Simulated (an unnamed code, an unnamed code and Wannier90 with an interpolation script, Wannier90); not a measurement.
# G0W0 band structure of SiO2 (P3_221), part 2 of 3

G0W0 gives levels on a mesh alone; what do the bands of SiO2 (P3_221) look like between the points?

unnamed code; LDA, Wannier functions and G0W0, plane waves, PAW. Known limits of the many-body steps: not at the basis limit.

So far. Step 2 (LDA bands): The gap is indirect, with the least direct gap 0.30 eV higher.

### 4. Wannier functions by Wannier90 (O:2p Si:3s Si:3p) on 12×12×8

Localised functions give a small Hamiltonian that interpolates between mesh points at no cost.

This step: maximally localised Wannier functions from the overlaps of LDA states (plane waves, PAW).

w.win

```
num_iter = 1200
conv_tol = 1.0e-8
conv_window = 5
dis_num_iter = 4000
dis_conv_tol = 1.0e-8
dis_mix_ratio = 0.7
write_hr = true
use_ws_distance = false
num_print_cycles = 50
! dft wannier90 interface
! projections by site (counted from 0) and shell: 3 2P, 4 2P, 5 2P, 6 2P, 7 2P, 8 2P, 0 3S, 1 3S, 2 3S, 0 3P, 1 3P, 2 3P
! states of the run's bands (counted from 1): 1-47
num_bands = 47
num_wann  = 30
dis_win_min = -1.29
dis_win_max = 19.98
dis_froz_min = -1.29
dis_froz_max = 10.93
guiding_centres = true
shell_list = 2 1

begin unit_cell_cart
Ang
        4.916359997604191                      0.0                      0.0
      -2.4581799988020956        4.257692652074831                      0.0
                      0.0                      0.0                   5.4084
end unit_cell_cart

begin atoms_frac
Si                   0.46973                      0.0       0.6666666666666666
Si                       0.0                  0.46973       0.3333333333333333
Si                   0.53027                  0.53027                      0.0
O                    0.41354                  0.26758                  0.78558
O                    0.73242                  0.14596      0.45224666666666663
O                    0.85404                  0.58646      0.11891333333333332
O                    0.26758                  0.41354                  0.21442
O                    0.14596                  0.73242       0.5477533333333333
O                    0.58646                  0.85404       0.8810866666666667
end atoms_frac

mp_grid = 12 12 8

[... the mesh's points ...]
```

Started as:

```
$ OMP_NUM_THREADS=1 mpirun -n 8 wannier90.x w > wannier90.x.log
```

What it wrote:

```text
TEM
                                    ------

                              Lattice Vectors (Ang)
                    a_1     4.916360   0.000000   0.000000
                    a_2    -2.458180   4.257693   0.000000
                    a_3     0.000000   0.000000   5.408400

                   Unit Cell Volume:     113.21052  (Ang^3)

                        Reciprocal-Space Vectors (Ang^-1)
                    b_1     1.278016   0.737863  -0.000000
                    b_2     0.000000   1.475725   0.000000
                    b_3     0.000000  -0.000000   1.161746

 *----------------------------------------------------------------------------*
 |   Site       Fractional Coordinate          Cartesian Coordinate (Ang)     |
 +----------------------------------------------------------------------------+
 | si   1   0.46973   0.00000   0.66667   |    2.30936   0.00000   3.60560    |
 | si   2   0.00000   0.46973   0.33333   |   -1.15468   1.99997   1.80280    |
 | si   3   0.53027   0.53027   0.00000   |    1.30350   2.25773   0.00000    |
 | o    1   0.41354   0.26758   0.78558   |    1.37535   1.13927   4.24873    |
 | o    2   0.73242   0.14596   0.45225   |    3.24204   0.62145   2.44593    |
 | o    3   0.85404   0.58646   0.11891   |    2.75714   2.49697   0.64313    |
 | o    4   0.26758   0.41354   0.21442   |    0.29896   1.76073   1.15967    |
 | o    5   0.14596   0.73242   0.54775   |   -1.08283   3.11842   2.96247    |
 | o    6   0.58646   0.85404   0.88109   |    0.78386   3.63624   4.76527    |
 *----------------------------------------------------------------------------*
                                ------------
                                K-POINT GRID
                                ------------

             Grid size = 12 x 12 x  8      Total points = 1152

 *---------------------------------- MAIN ------------------------------------*
 |  Number of Wannier Functions               :                30             |
 |  Number of Objective Wannier Functions     :                30             |
 |  Number of input Bloch states              :                47             |
 |  Output verbosity (1=low, 5=high)          :                 1             |
 |  Timing Level (1=low, 5=high)              :                 1             |
 |  Optimisation (0=memory, 3=speed)          :                 3             |
 |  Length Unit                               :               Ang             |
 |  Post-processing setup (write *.nnkp)      :                 F             |
 |  Using Gamma-only branch of algorithms     :                 F             |
 *----------------------------------------------------------------------------*
 *------------------------------- WANNIERISE ---------------------------------*
 |  Total number of iterations                :              1200             |
 |  Number of CG steps before reset           :                 5             |
 |  Trial step length for line search         :             2.000             |
 |  Convergence tolerence                     :         0.100E-07             |
 |  Convergence window                        :                 5             |
 |  Iterations between writing output         :                50             |
 |  Iterations between backing up to disk     :               100             |
 |  Write r^2_nm to file                      :                 F             |
 |  Write xyz WF centres to file              :                 F             |
 |  Write on-site energies <0n|H|0n> to file  :                 F             |
 |  Use guiding centre to control phases      :                 T             |
 |  Use phases for initial projections        :                 F             |
 |  Iterations before starting guiding centres:                 0             |
 |  Iterations between using guiding centres  :                 1             |
 *----------------------------------------------------------------------------*
 *------------------------------- DISENTANGLE --------------------------------*
 |  Using band disentanglement                :                 T             |
 |  Total number of iterations                :              4000             |
 |  Mixing ratio                              :             0.700             |
 |  Convergence tolerence                     :         1.000E-08             |
 |  Convergence window                        :                 3             |
 *----------------------------------------------------------------------------*
 *-------------------------------- PLOTTING ----------------------------------*
 |  Plotting Hamiltonian in WF basis          :                 T             |
 *----------------------------------------------------------------------------*

 *---------------------------------- K-MESH ----------------------------------*
 +----------------------------------------------------------------------------+
 |                    Distance to Nearest-Neighbour Shells                    |
 |                    ------------------------------------                    |
 |          Shell             Distance (Ang^-1)          Multiplicity         |
 |          -----             -----------------          ------------         |
 |             1                   0.122977                      6            |
[...]
------------------------------------------
   A_mn = <psi_m|g_n> --> S = A.A^+ --> U = S^-1/2.A
   In dis_project... done
   Using an inner window (linner = T)
   In dis_proj_froz... done

                   Extraction of optimally-connected subspace
                   ------------------------------------------
 +---------------------------------------------------------------------+<-- DIS
 |  Iter     Omega_I(i-1)      Omega_I(i)      Delta (frac.)           |<-- DIS
 +---------------------------------------------------------------------+<-- DIS
       1     136.26302467     124.08786503       9.812E-02    <-- DIS
       2     125.97536343     116.76665223       7.886E-02    <-- DIS
       3     118.45761487     111.30223298       6.429E-02    <-- DIS
      50      70.09451759      69.71473574       5.448E-03    <-- DIS
     100      63.85389184      63.76826773       1.343E-03    <-- DIS
     150      59.95340268      59.86338210       1.504E-03    <-- DIS
     200      56.59090063      56.55060110       7.126E-04    <-- DIS
     250      55.38432599      55.36418086       3.639E-04    <-- DIS
     300      54.80088014      54.79175818       1.665E-04    <-- DIS
     350      54.49935566      54.49369633       1.039E-04    <-- DIS
[...]
1400      52.03923683      52.03923546       2.640E-08    <-- DIS
    1450      52.03918190      52.03918074       2.234E-08    <-- DIS
    1500      52.03913571      52.03913471       1.921E-08    <-- DIS
    1550      52.03909637      52.03909550       1.669E-08    <-- DIS
    1600      52.03906255      52.03906179       1.460E-08    <-- DIS
    1650      52.0
[... cut ...]
     0.97890073
  WF centre and spread    6  (  0.459925,  2.983842,  3.595969 )     4.15363200
  WF centre and spread    7  (  2.749487,  2.451591,  0.633930 )     1.02247626
  WF centre and spread    8  (  4.172513,  2.351658, -0.217706 )     4.56379968
  WF centre and spread    9  (  2.688002,  2.518403,  0.641209 )     1.07744588
  WF centre and spread   10  (  0.282215,  1.792428,  1.163197 )     1.01391810
  WF centre and spread   11  (  0.779337, -1.562431,  1.836700 )     4.16604087
  WF centre and spread   12  (  0.277581,  1.742526,  1.130997 )     0.97365452
  WF centre and spread   13  ( -1.045137,  3.091858,  2.962542 )     1.00321733
  WF centre and spread   14  ( -1.082172,  3.167860,  2.963712 )     1.01675733
  WF centre and spread   15  ( -2.739701,  3.985634,  3.096113 )     3.42130838
[...]
Sum of centres and spreads ( 32.144003, 56.116534, 73.294225 )    62.82005438

    650    -0.278E-07     0.0001686579       62.8200543801     256.48  <-- CONV
        O_D=      0.1639286 O_OD=     10.6171413 O_TOT=     62.8200544 <-- SPRD
 Delta: O_D= -0.2480501E-07 O_OD= -0.3017176E-08 O_TOT= -0.2782219E-07 <-- DLTA
 ------------------------------------------------------------------------------
 Cycle:    700
[...]
Sum of centres and spreads ( 32.144001, 56.116531, 73.294226 )    62.82004816

    700    -0.299E-07     0.0001640424       62.8200481606     263.28  <-- CONV
        O_D=      0.1639231 O_OD=     10.6171407 O_TOT=     62.8200482 <-- SPRD
 Delta: O_D= -0.2426194E-07 O_OD= -0.5615945E-08 O_TOT= -0.2987788E-07 <-- DLTA
 ------------------------------------------------------------------------------
 Cycle:    750
[...]
Sum of centres and spreads ( 32.143998, 56.116528, 73.294228 )    62.82003746

    750    -0.110E-09     0.0001386364       62.8200374552     269.58  <-- CONV
        O_D=      0.1639153 O_OD=     10.6171378 O_TOT=     62.8200375 <-- SPRD
 Delta: O_D= -0.5776191E-10 O_OD= -0.5234568E-10 O_TOT= -0.1101057E-09 <-- DLTA
 ------------------------------------------------------------------------------
 Cycle:    800
[...]
Sum of centres and spreads ( 32.143997, 56.116527, 73.294228 )    62.82003407

    800    -0.387E-06     0.0001291598       62.8200340733     276.11  <-- CONV
        O_D=      0.1639136 O_OD=     10.6171361 O_TOT=     62.8200341 <-- SPRD
 Delta: O_D= -0.1734437E-06 O_OD= -0.2140212E-06 O_TOT= -0.3874649E-06 <-- DLTA
 ------------------------------------------------------------------------------

             <<<     Delta < 1.000E-08  over  5 iterations     >>>
             <<< Wannierisation convergence criteria satisfied >>>

 Final State
[...]
WF centre and spread   26  ( -2.157882,  1.941042,  2.019245 )     2.47189792
  WF centre and spread   27  ( -0.659297,  2.761248,  1.555649 )     2.27002470
  WF centre and spread   28  (  1.141796,  3.011246,  0.746327 )     1.96038578
  WF centre and spread   29  (  0.584594,  2.131050, -0.412492 )     2.23182359
  WF centre and spread   30  (  1.486526,  1.581333,  0.457382 )     2.38766139
  Sum of centres and spreads ( 32.143997, 56.116527, 73.294228 )    62.82003398

         Spreads (Ang^2)       Omega I      =    52.038984443
        ================       Omega D      =     0.163913518
                               Omega OD     =    10.617136014
    Final Spread (Ang^2)       Omega Total  =    62.820033975
 ------------------------------------------------------------------------------

 Writing checkpoint file w.chk... done

 *---------------------------------------------------------------------------*
 |                               PLOTTING                                    |
 *---------------------------------------------------------------------------*

 All done: wannier90 exiting
```

This step gave:

* gauge-invariant spread: 52.04 Å²
* diagonal spread: 0.1639 Å²
* off-diagonal spread: 10.62 Å²
* total spread: 62.82 Å²
* disentanglement steps: 1752
* r.m.s. interpolation error: 2.16e-4 eV
* r.m.s. error near the gap: 2.09e-4 eV

Near the gap the model misses directly solved bands by 0.2 meV r.m.s. and by 3 meV at most in the window tested. This tests the starting bands, not the corrections carried with them.

Wannier functions, by row:

```csv
function,x (Å),y (Å),z (Å),spread (Å²),nearest atom,distance (Å)
1,2.321,0.693,5.539,4.405,O4,1.661
2,1.374,1.099,4.257,0.998,O4,0.042
3,1.409,1.154,4.269,0.991,O4,0.042
4,3.218,0.635,2.438,0.995,O5,0.029
5,3.266,0.639,2.467,0.979,O5,0.036
6,0.46,2.984,3.596,4.154,O9,1.378
7,2.749,2.452,0.634,1.022,O6,0.047
8,4.173,2.352,-0.218,4.564,O6,1.663
9,2.688,2.518,0.641,1.077,O6,0.072
10,0.282,1.792,1.163,1.014,O7,0.036
11,0.779,-1.562,1.837,4.164,Si2,0.871
12,0.278,1.743,1.131,0.974,O7,0.04
13,-1.045,3.092,2.963,1.003,O8,0.046
14,-1.082,3.168,2.964,1.017,O8,0.049
15,-2.74,3.986,3.096,3.421,O5,1.778
16,0.763,3.612,4.78,1.009,O9,0.035
17,0.811,3.603,4.744,0.981,O9,0.048
18,2.627,4.485,5.479,3.174,O7,1.885
19,2.904,-0.354,3.191,2.837,Si1,0.806
20,-1.153,1.393,1.261,2.278,Si2,0.814
21,2.017,2.506,-0.681,1.991,Si3,1.017
22,1.8,0.464,2.846,1.968,Si1,1.026
23,1.731,-0.28,4.098,2.454,Si1,0.809
24,2.753,0.749,3.912,2.042,Si1,0.923
25,-0.634,1.771,2.52,1.986,Si2,0.916
26,-2.158,1.941,2.019,2.472,Si2,1.028
27,-0.659,2.761,1.556,2.27,Si2,0.941
28,1.142,3.011,0.746,1.96,Si3,1.073
29,0.585,2.131,-0.412,2.232,Si3,0.838
30,1.487,1.581,0.457,2.388,Si3,0.837
```

Frozen up to 8.74 eV; above it the model need not follow the bands. Electronic bands along the path, in eV, zero at the valence-band top:

```csv
point,band 21,band 22,band 23,band 24,band 25,band 26,band 27,band 28
Γ,-1.02,-0.69,-0.33,-0.33,5.74,9.17,9.27,9.51
halfway,-1.02,-0.85,-0.24,-0.16,6.63,9.08,9.20,9.64
M,-1.05,-0.79,-0.27,-0.04,8.01,8.73,9.43,9.51
halfway,-1.11,-0.63,-0.32,-0.02,8.19,8.79,9.39,9.65
K,-1.24,-0.44,-0.44,0.00,8.66,8.66,9.19,10.11
halfway,-0.93,-0.88,-0.25,-0.12,6.87,9.09,9.30,9.67
Γ,-1.02,-0.69,-0.33,-0.33,5.74,9.17,9.27,9.51
halfway,-1.10,-0.54,-0.23,-0.10,6.34,8.89,9.01,9.32
A,-1.24,-0.21,-0.21,-0.09,7.69,7.69,8.70,9.49
halfway,-1.10,-0.45,-0.42,-0.15,8.10,8.21,9.24,9.54
L,-0.90,-0.85,-0.61,-0.19,8.74,9.18,9.35,9.59
halfway,-0.87,-0.85,-0.63,-0.33,8.78,9.33,9.45,9.62
H,-0.95,-0.78,-0.60,-0.60,8.87,9.49,9.53,9.83
halfway,-1.08,-0.55,-0.39,-0.22,8.23,8.35,9.22,9.63
A,-1.24,-0.21,-0.21,-0.09,7.69,7.69,8.70,9.49
jump to L,-0.90,-0.85,-0.61,-0.19,8.74,9.18,9.35,9.59
halfway,-0.97,-0.73,-0.45,-0.12,8.31,8.85,9.30,9.78
M,-1.05,-0.79,-0.27,-0.04,8.01,8.73,9.43,9.51
jump to H,-0.95,-0.78,-0.60,-0.60,8.87,9.49,9.53,9.83
halfway,-1.03,-0.56,-0.51,-0.20,8.73,8.93,9.36,9.97
K,-1.24,-0.44,-0.44,0.00,8.66,8.66,9.19,10.11
```

The same for Kohn-Sham, solved directly:

```csv
point,band 21,band 22,band 23,band 24,band 25,band 26,band 27,band 28
Γ,-1.02,-0.69,-0.33,-0.33,5.74,9.01,9.01,9.49
M,-1.05,-0.79,-0.27,-0.04,8.01,8.73,9.43,9.45
K,-1.24,-0.44,-0.44,0.00,8.66,8.66,9.15,10.10
Γ,-1.02,-0.69,-0.33,-0.33,5.74,9.01,9.01,9.49
A,-1.24,-0.21,-0.21,-0.09,7.69,7.69,8.70,9.49
L,-0.90,-0.85,-0.61,-0.19,8.74,9.18,9.34,9.48
H,-0.95,-0.78,-0.60,-0.60,8.86,9.48,9.48,9.83
A,-1.24,-0.21,-0.21,-0.09,7.69,7.69,8.70,9.49
L,-0.90,-0.85,-0.61,-0.19,8.74,9.18,9.34,9.48
M,-1.05,-0.79,-0.27,-0.04,8.01,8.73,9.43,9.45
H,-0.95,-0.78,-0.60,-0.60,8.86,9.48,9.48,9.83
K,-1.24,-0.44,-0.44,0.00,8.66,8.66,9.15,10.10
```

(Continued in part 3 of 3.)

[Paths, hosts, dates, memory and timing lines, banners, echoed tables and standing remarks are left out of the program output.]

[Logs are printed without paths, hosts, clocks, repeated set-up lines and the standing remarks that a program may print on its own settings, such as how far it seeks lower states.]

[Runs of the session that timed out or met a known fault of the program may be left out.]

[Hosts, paths, dates, database ids (printed as entryN), source tags and the programs' standing remarks are cut or masked in the printed files.]
